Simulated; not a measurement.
# Phonon-limited resistivity of LuAs (Fm-3m)

Wanted: the electron–phonon coupling λ, α²F(ω) and the phonon-limited resistivity of LuAs (Fm-3m), on meshes from cheap to dear.

Method: DFT PBEsol, scalar-relativistic, plane waves, PAW; PAW set soft_1.

## Step 1: The structure

Symmetry: Fm-3m, No. 225, cubic system. The conventional cell has a = 5.676 Å, b = 5.676 Å, c = 5.676 Å, α = 90.00°, β = 90.00°, γ = 90.00°. Nearest to Lu lie 6 As at 2.84 Å. As has 6 Lu at 2.84 Å nearest. Farther neighbours are not listed.

## Step 2: Relaxing cell and atoms

The structure is brought to rest under this functional.

Input file input.yaml:

```yaml
crystal:
  lattice:
    - [0.0, 2.838190747, 2.838190747]
    - [2.838190747, 0.0, 2.838190747]
    - [2.838190747, 2.838190747, 0.0]
  atoms:
    - { symbol: Lu, position: [0.5, 0.5, 0.5] }
    - { symbol: As, position: [0.0, 0.0, 0.0] }
kpoints:
  mp_grid: { grid: [10, 10, 10] }
hamiltonian:
  xc: pbesol
  pseudopotentials: { kind: paw, paw: { folder: soft_1 }, xc_functional: pbe }
scf:
  occupations: { method: gaussian, width: 0.1 }
output:
  forces: true
  stress: true
  eigenvalues: true
relax:
  adjacent_minimum: "off"
  f_tol: 0.005
  max_steps: 80
  cell: { stress_tol: 0.05 }
```

Started as:

```sh
dft run input.yaml --threads 16 --pin off --max-ram 92160MiB --backend cuda --events-out ev --progress --plain --runs-dir out --max-vram 78GiB
```

Numbers of over 12 decimals in the logs are rounded to 6 here.

The log of the run:

```text
Engine: dft, aarch64-unknown-linux-gnu
Pseudopotentials: kind: paw
Pseudopotential: Lu, paw, valence charge 25, recommended cutoff 420 eV (normal), soft_1/Lu.paw
Pseudopotential: As, paw, valence charge 15, recommended cutoff 420 eV (normal), soft_1/As.paw
Functional definition: PBEsol
  exchange = pbesol_x
  correlation = pbesol_c
[...]
Crystal: 2 atoms, lattice volume = 45.725 Å³
Basis set: ecut = 420 eV, 893 PW (Γ), exchange–correlation on 54×54×54 points (8 copies of the dense FFT grid, shifted against one another)
Bands: 24, of which v1, the nominal top of the filled ones, is band 20 counted from 1 (19 counted from 0)
Symmetry: 48 space group operations
Space group: Fm-3m (ITA 225), of the structure as read, at distance tolerance 3.6e-5 Å
k-points: 47 of 1000
Non-local potential: Lu, projectors of the file, l = 0: 3, l = 1: 2, l = 2: 2, l = 3: 3
Non-local potential: As, projectors of the file, l = 0: 2, l = 1: 2, l = 2: 3, l = 3: 1
PAW form: soft (Blöchl's): semilocal exchange-correlation on the pseudo side does not see the compensation charge
PAW frozen core: Lu, regenerated for the run's functional, and the local potential with it (the file was generated under x = pbe(κ = 0.804, μ = 0.219515), c = pbe(β = 0.066725))
PAW frozen core: As, regenerated for the run's functional, and the local potential with it (the file was generated under x = pbe(κ = 0.804, μ = 0.219515), c = pbe(β = 0.066725))
PAW one-centre angular grid: Lu, 590 points (default); XC on 64 Gauss nodes
PAW one-centre angular grid: As, 590 points (default); XC on 64 Gauss nodes
Initial density: superposition of atomic densities (chi_scale 0.1, normalization cell, long waves kept (reshape's long-wave potential 0.00 eV rms))
Initial wavefunctions: pseudopotential atomic-orbital guess
[...]
Functional: x = pbesol(κ = 0.804, μ = 0.123457), c = pbesol(β = 0.046)
SCF iter   1: F=—  HF=-19428.687600 eV  |F-HF|=—  |Δ(HF+E_count)|=         —  Δρ=6.00e-2  dr2=1.76e0  ethr=3.10e-3  ⟨swp⟩=5.1  Hψ=5531  notcnv=0
preconditioner: auto → none  [insulator: Δε(μ)=0.143 eV  Ē_g=19.263 eV  σ=0.100 eV  W_gap=0.58  n_scr=14 (ndim 8)  ℏωp=33.9 eV  f_vac=0.000  D(μ)=0.32/eV (n_scr^D=0)  ε∞_Penn≈4.1]
SCF iter   2: F=—  HF=-19428.209820 eV  |F-HF|=—  |Δ(HF+E_count)|=   4.78e-1  Δρ=2.39e-2  dr2=2.89e-1  ethr=3.10e-3  ⟨swp⟩=4.6  Hψ=3545  notcnv=0
[...]
SCF iter   8: F=-19428.052432 eV  HF=-19428.052432 eV  |F-HF|=1.22e-8  |Δ(HF+E_count)|=   2.13e-7  Δρ=2.88e-6  dr2=9.38e-10  ethr=2.50e-10  ⟨swp⟩=9.5  Hψ=9493  notcnv=0
SCF 1 converged in 8 iterations: F = -19428.052432 eV  dr2 = 9.38e-10
  greatest PAW one-centre occupation: 0.999 electrons in one spin orbital (limit 2), on the As atom at site 1 (counted from 0), in its partial waves of l = 2
relax step   1: F+E_penalty+E_count = -19428.05243188 eV  Δ(F+E_penalty+E_count) = +0.000e0 eV  max|allowed force component| = 2.206e-24 eV/Å  Δτ_max = 0.0000 Å  P = -2.832 GPa  Ω = 45.725 Å³  (8 SCF iters, dr2 threshold 1.00e-7 eV, accepted)
[...]
Crystal: 2 atoms, lattice volume = 42.408 Å³
Basis set: ecut = 420 eV, 869 PW (Γ), exchange–correlation on 54×54×54 points (8 copies of the dense FFT grid, shifted against one another)
[...]
iter 1 solved again at ethr=4.17e-5 eV; its pass at ethr=3.10e-3 eV (dr2=1.67e-2 eV) is discarded
SCF iter   1: F=—  HF=-19428.055694 eV  |F-HF|=—  |Δ(HF+E_count)|=         —  Δρ=4.77e-3  dr2=1.68e-2  ethr=4.17e-5  ⟨swp⟩=2.0  Hψ=8806  notcnv=0
preconditioner: auto → none  [insulator: Δε(μ)=0.252 eV  Ē_g=19.635 eV  σ=0.100 eV  W_gap=0.55  n_scr=14 (ndim 8)  ℏωp=35.1 eV  f_vac=0.000  D(μ)=0.46/eV (n_scr^D=0)  ε∞_Penn≈4.2]
SCF iter   2: F=—  HF=-19428.049484 eV  |F-HF|=—  |Δ(HF+E_count)|=   6.21e-3  Δρ=2.03e-3  dr2=1.41e-3  ethr=4.17e-5  ⟨swp⟩=2.5  Hψ=1856  notcnv=0
[...]
SCF iter   7: F=-19428.049056 eV  HF=-19428.049056 eV  |F-HF|=8.04e-10  |Δ(HF+E_count)|=   1.87e-7  Δρ=5.34e-6  dr2=3.68e-9  ethr=5.00e-10  ⟨swp⟩=8.9  Hψ=8705  notcnv=0
SCF 2 converged in 7 iterations: F = -19428.049056 eV  dr2 = 3.68e-9
relax step   2: F+E_penalty+E_count = -19428.04905632 eV  Δ(F+E_penalty+E_count) = +3.376e-3 eV  max|allowed force component| = 1.068e-24 eV/Å  Δτ_max = 0.0000 Å  P = +3.656 GPa  Ω = 42.408 Å³  energy of the carried Pulay correction = +9.455e-4 eV  (7 SCF iters, dr2 threshold 2.00e-7 eV, rejected (line search))
[...]
Crystal: 2 atoms, lattice volume = 44.216 Å³
[...]
iter 1 solved again at ethr=1.43e-5 eV; its pass at ethr=3.10e-3 eV (dr2=5.74e-3 eV) is discarded
[...]
SCF iter  11: F=-19428.067402 eV  HF=-19428.067402 eV  |F-HF|=0.00e0  |Δ(HF+E_count)|=  7.28e-12  Δρ=1.27e-7  dr2=4.13e-12  ethr=1.00e-12  ⟨swp⟩=8.6  Hψ=10209  notcnv=0
SCF 3 converged in 11 iterations: F = -19428.067402 eV  dr2 = 4.13e-12
relax step   3: F+E_penalty+E_count = -19428.06740186 eV  Δ(F+E_penalty+E_count) = -1.497e-2 eV  max|allowed force component| = 1.641e-28 eV/Å  Δτ_max = 0.0000 Å  P = -0.180 GPa  Ω = 44.216 Å³  energy of the carried Pulay correction = +4.216e-4 eV  (11 SCF iters, accepted)
[...]
relax step   4: F+E_penalty+E_count = -19428.06748058 eV  Δ(F+E_penalty+E_count) = -7.872e-5 eV  max|allowed force component| = 2.235e-26 eV/Å  Δτ_max = 0.0000 Å  P = -0.004 GPa  Ω = 44.124 Å³  energy of the carried Pulay correction = +4.477e-4 eV  (5 SCF iters, dr2 threshold 8.11e-8 eV, accepted)
[...]
iter 1 solved again at ethr=3.77e-9 eV; its pass at ethr=3.10e-3 eV (dr2=1.51e-6 eV) is discarded
SCF iter   1: F=—  HF=-19428.067059 eV  |F-HF|=—  |Δ(HF+E_count)|=         —  Δρ=3.51e-5  dr2=1.21e-7  ethr=3.77e-9  ⟨swp⟩=6.2  Hψ=11543  notcnv=0
[...]
SCF iter   2: F=—  HF=-19428.067069 eV  |F-HF|=—  |Δ(HF+E_count)|=   1.01e-5  Δρ=3.12e-5  dr2=2.04e-7  ethr=3.03e-10  ⟨swp⟩=3.1  Hψ=2882  notcnv=0
SCF iter   3: F=—  HF=-19428.067069 eV  |F-HF|=—  |Δ(HF+E_count)|=   3.42e-8  Δρ=1.49e-5  dr2=3.34e-8  ethr=3.03e-10  ⟨swp⟩=3.0  Hψ=2355  notcnv=0
SCF iter   4: F=—  HF=-19428.067069 eV  |F-HF|=—  |Δ(HF+E_count)|=  6.69e-10  Δρ=6.95e-6  dr2=8.55e-9  ethr=8.36e-11  ⟨swp⟩=2.0  Hψ=1902  notcnv=0
[...]
SCF iter   6: F=—  HF=-19428.067069 eV  |F-HF|=—  |Δ(HF+E_count)|=  3.35e-10  Δρ=6.52e-7  dr2=1.64e-10  ethr=2.63e-12  ⟨swp⟩=3.0  Hψ=2312  notcnv=0
SCF iter   7: F=—  HF=-19428.067069 eV  |F-HF|=—  |Δ(HF+E_count)|=  1.82e-11  Δρ=1.80e-7  dr2=2.33e-11  ethr=1.00e-12  ⟨swp⟩=2.6  Hψ=1894  notcnv=0
SCF iter   8: F=-19428.067069 eV  HF=-19428.067069 eV  |F-HF|=0.00e0  |Δ(HF+E_count)|=  3.64e-12  Δρ=3.85e-8  dr2=8.05e-13  ethr=1.00e-12  ⟨swp⟩=8.4  Hψ=8544  notcnv=0
SCF 5 converged in 8 iterations: F = -19428.067069 eV  dr2 = 8.05e-13
relax step   5: F+E_penalty+E_count = -19428.06706898 eV  Δ(F+E_penalty+E_count) = +4.116e-4 eV  max|allowed force component| = 9.677e-29 eV/Å  Δτ_max = 0.0000 Å  P = -0.011 GPa  Ω = 44.124 Å³  stress off target by 1.11e-2 GPa  SCF on the basis re-selected at this cell (its energy is not comparable with the rows above)  (8 SCF iters)
basis re-selected at this cell: Δ(F+E_penalty+E_count) = +4.116e-4 eV, ΔP = -0.007 GPa vs the last step (what re-selecting the basis moved, of the pressure what is left beyond the Pulay correction that the steps carried, after the strain that the cell walked since its last selection, with what the two solves' SCF thresholds leave and, on support functions, any second-order correction that the steps lacked; it is no m [...]
SCF converged after 8 iterations
Free energy (F): -19428.067069 eV
Harris-Foulkes:  -19428.067069 eV  (|F-HF|=0.00e0)
Internal energy: -19428.064605 eV  (E = F + TS)
E sigma→0 (E₀):  -19428.065837 eV
Entropy (-TS):   -0.002464 eV (-1.232 meV/atom)
Fermi energy:    13.689695 eV
--- Per-component energies (eV) ---
  E_band       = -172.550704
  E_kinetic    = 519.942352
  E_local      = -8464.032339  (includes V_loc(G=0)·N_el)
  E_nonlocal   = 292.174663
  E_hartree    = 3822.679983
  E_xc         = -278.634809
  E_vxc        = -328.915365  (∫ρ·V_xc dr)
  E_paw        = -9271.180748  (= ΣΔE_a)
  E_vpaw       = 162.920056  (= ΣTr[D̂ρ^β])
  E_aug_tail   = -0.000023  (compensation charges beyond the density's cutoff)
  E_ewald      = -6051.171998
  E_core_change = 2.158315  (= ΣΔE_core)
  E_smearing   = -0.002464  (= −TS)
  E_closure    = -0.000000  (closes the sum)
  Σ components = -19428.067069   (vs F -19428.067069, Δ=0.00e0)
--- Forces (eV/Å), atoms counted from 1 ---
  atom   1  Lu    -0.00000000    -0.00000000     0.00000000
  atom   2  As     0.00000000    -0.00000000    -0.00000000
  max |Σ_I F_I| component: 2.44e-28 eV/Å
--- Stress (GPa, compression-positive) ---
       -0.011053       0.000000      -0.000000
       -0.000000      -0.011053      -0.000000
       -0.000000      -0.000000      -0.011053
  P = ⅓ Tr σ = -0.0111 GPa (-0.111 kbar)
--- Band table (eV; the first three rows and the last of 47) ---
  k-point 0: bands = [... 16 lower, 8.9907, 14.3695, 14.3695, 14.3695, 15.1308, 15.1308, 15.1308, 16.0981]
  k-point 1: bands = [... 16 lower, 8.9908, 13.1703, 13.6827, 13.6827, 15.3915, 15.3915, 15.5005, 16.8918]
  k-point 2: bands = [... 16 lower, 8.9912, 11.5443, 12.7778, 12.7778, 15.6978, 15.8879, 15.8879, 18.3669]
  k-point 46: bands = [... 16 lower, 8.9875, 10.6122, 11.0280, 11.0802, 15.9163, 17.1049, 17.5045, 18.8904]
--- Relaxed structure (4 steps of the walk, 3 accepted, 1 SCFs on fresh bases) ---
  F+E_penalty+E_count = -19428.06706898 eV   max|allowed force component| = 9.677e-29 eV/Å   (the final SCF, on the basis selected at the relaxed cell)
  cell:  # Å, volume = 44.1240 Å³
    - [0, 2.804670, 2.804670]
    - [2.804670, 0, 2.804670]
    - [2.804670, 2.804670, 0]
  atoms:
    - { symbol: Lu, position: [0.5, 0.5, 0.5] }
    - { symbol: As, position: [0, 0, 0] }
```

It took 3.7 s on 1 × NVIDIA GB200 with 16 threads of Arm Neoverse V2, shared host; peak memory 1.1 GiB.

Relaxation path:

| step | energy less that of the first step (eV) | largest force component (eV/Å) | pressure (GPa) | volume (Å³) |
| --- | --- | --- | --- | --- |
| 1 | 0.0000 | 0.0000 | -2.83 | 45.73 |
| 2 | 0.0034 | 0.0000 | 3.66 | 42.41 |
| 3 | -0.0150 | 0.0000 | -0.18 | 44.22 |
| 4 | -0.0150 | 0.0000 | 0.00 | 44.12 |
| 5* | -0.0146 | 0.0000 | -0.01 | 44.12 |

Relaxation steps marked * repeat the geometry before them on a plane-wave basis chosen anew for their cell, so energy and pressure can jump there. Relaxation step 2 was tried and not accepted.

Forces are held to the 48 operations that the run works with; a distortion that breaks them can't arise in this run.

| conventional cell, symmetrised | before | after | change |
| --- | --- | --- | --- |
| a (Å) | 5.676 | 5.609 | -1.2 % |
| b (Å) | 5.676 | 5.609 | -1.2 % |
| c (Å) | 5.676 | 5.609 | -1.2 % |
| volume (Å³/atom) | 22.86 | 22.06 | -3.5 % |

Final coordinates:

```xyz
2
Lattice="0.0000 2.8047 2.8047 2.8047 0.0000 2.8047 2.8047 2.8047 0.0000" Properties=species:S:1:pos:R:3 pbc="T T T"
Lu    2.8047    2.8047    2.8047
As    0.0000    0.0000    0.0000
```

This step gave:

```yaml
pressure: -0.01105 GPa
volume_per_atom: 22.06 Å³/atom
metallic_on_mesh: yes
gap_on_the_k_mesh: 0 eV
```

The largest force is now zero by symmetry and the largest stress component 0.011 GPa, small enough for phonons.

[end of part 1 of 3]

[Logs are printed without paths, hosts, clocks, repeated set-up lines and the standing remarks that a program may print on its own settings, such as how far it seeks lower states.]

[Hosts, paths, dates, database ids (printed as entryN), source tags and the programs' standing remarks are cut or masked in the printed files.]
